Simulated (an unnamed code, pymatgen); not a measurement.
**Powder pattern of BaRu2N2**

Space group I4/mmm (no. 139), a = 3.6977 Å, c = 11.3332 Å.

| site | atom | x | y | z |
| --- | --- | --- | --- | --- |
| 2a | Ba | 0 | 0 | 0 |
| 4d | Ru | 1/2 | 0 | 1/4 |
| 4e | N | 0 | 0 | 0.3394 |

A made-up structure: cell and coordinates come from a PBE relaxation of a made-up starting structure.

Predict the lines for Cu Kα (mean) X-rays, λ = 1.54184 Å, 0° to 85° (the 25 strongest lines), with isotropic B of 0.59 Å² (Ba), 0.68 Å² (Ru) and 0.93 Å² (N).

```csv
2θ (°),d (Å),I,hkl
15.638,5.6666,18.9,002
25.336,3.5153,37.6,101
31.578,2.8333,40.5,004
33.924,2.6425,32.5,103
34.296,2.6147,1.4,110
37.897,2.3741,100.0,112
47.022,1.9325,7.5,105
47.307,1.9215,3.7,114
49.287,1.8488,27.3,200
52.030,1.7577,2.4,202
56.215,1.6363,8.1,211
59.722,1.5484,23.8,204
60.463,1.5311,27.7,116
61.181,1.5149,9.8,213
62.638,1.4831,2.7,107
65.938,1.4167,4.5,008
70.490,1.3359,4.3,215
72.270,1.3073,7.6,220
74.483,1.2739,0.6,222
77.974,1.2253,1.5,301
80.591,1.1920,2.0,109
80.998,1.1871,9.1,224
82.281,1.1718,1.9,303
83.576,1.1569,2.4,217
84.626,1.1452,16.5,312
```

The strongest lines are 112 at 37.90°, 004 at 31.58° and 101 at 25.34°. Calculated with pymatgen: kinematic powder X-ray diffraction, neutral independent atoms without anomalous dispersion, Lorentz-polarisation factor of an unpolarised beam without monochromator.

Intensity goes as |F|² × multiplicity × Lorentz-polarisation factor, with F = Σ f exp(−B s²) × Σ exp 2πi(hx + ky + lz) over the elements, s = sin θ/λ (f in electrons):

| hkl | s (Å⁻¹) | Ba: f·T × phase sum | Ru: f·T × phase sum | N: f·T × phase sum | abs F | m | LP | I |
| --- | --- | --- | --- | --- | --- | --- | --- | --- |
| 112 | 0.211 | 42.68 × (2.00) | 33.39 × (4.00) | 4.22 × (-1.73) | 211.6 | 8 | 16.3 | 100.0 |
| 002 | 0.088 | 51.66 × (2.00) | 41.18 × (-4.00) | 6.30 × (-1.73) | 72.3 | 2 | 105.1 | 18.9 |
| 200 | 0.270 | 38.48 × (2.00) | 29.97 × (4.00) | 3.33 × (4.00) | 210.1 | 4 | 9.0 | 27.3 |

For 112, |F| is 90 % of what all atoms in phase would give; for 002 it is 25 %.

Predict the lines for neutrons of λ = 1.594 Å, 10° to 80° (all lines), with isotropic B of 0.72 Å² (Ba), 0.77 Å² (Ru) and 1.69 Å² (N).

| 2θ (°) | d (Å) | I | hkl |
| --- | --- | --- | --- |
| 16.171 | 5.6666 | 63.0 | 002 |
| 26.208 | 3.5153 | 7.4 | 101 |
| 32.675 | 2.8333 | 3.3 | 004 |
| 35.108 | 2.6425 | 100.0 | 103 |
| 35.495 | 2.6147 | 7.6 | 110 |
| 39.231 | 2.3741 | 19.5 | 112 |
| 48.714 | 1.9325 | 0.0 | 105 |
| 49.011 | 1.9215 | 39.5 | 114 |
| 49.915 | 1.8889 | 1.6 | 006 |
| 51.072 | 1.8488 | 61.6 | 200 |
| 53.930 | 1.7577 | 22.6 | 202 |
| 58.296 | 1.6363 | 2.4 | 211 |
| 61.960 | 1.5484 | 4.7 | 204 |
| 62.736 | 1.5311 | 80.4 | 116 |
| 63.486 | 1.5149 | 59.4 | 213 |
| 65.012 | 1.4831 | 2.8 | 107 |
| 68.471 | 1.4167 | 3.3 | 008 |
| 73.253 | 1.3359 | 0.0 | 215 |
| 74.201 | 1.3213 | 2.4 | 206 |
| 75.127 | 1.3073 | 29.4 | 220 |
| 77.460 | 1.2739 | 11.4 | 222 |
| 79.563 | 1.2456 | 6.6 | 118 |

The strongest lines are 103 at 35.11°, 116 at 62.74° and 002 at 16.17°. Calculated with pymatgen: kinematic powder neutron diffraction, constant wavelength, bound coherent scattering lengths of natural elements, Lorentz factor 1/(sin² θ cos θ), nuclear scattering alone.

Scattering powers: Ba Z = 56, b = 5.07 fm, Ru Z = 44, b = 7.03 fm and N Z = 7, b = 9.36 fm.

Run times and hardware (BaRu2N2), all on 4 threads of Arm Neoverse V1, shared host:

| program | run | level | atoms | k-mesh | cutoff | wall time |
| --- | --- | --- | --- | --- | --- | --- |
| pymatgen | X-ray powder pattern | – | – | – | – | 1.6 s |
| pymatgen | neutron powder pattern | – | – | – | – | 1.6 s |
| unnamed code | cell relaxation | PBE | 5 | 10×10×10 | 420 eV | 36 s |

[Logs are printed without paths, hosts, clocks, repeated set-up lines and the standing remarks that a program may print on its own settings, such as how far it seeks lower states.]

[A formula made up here can match a known compound.]
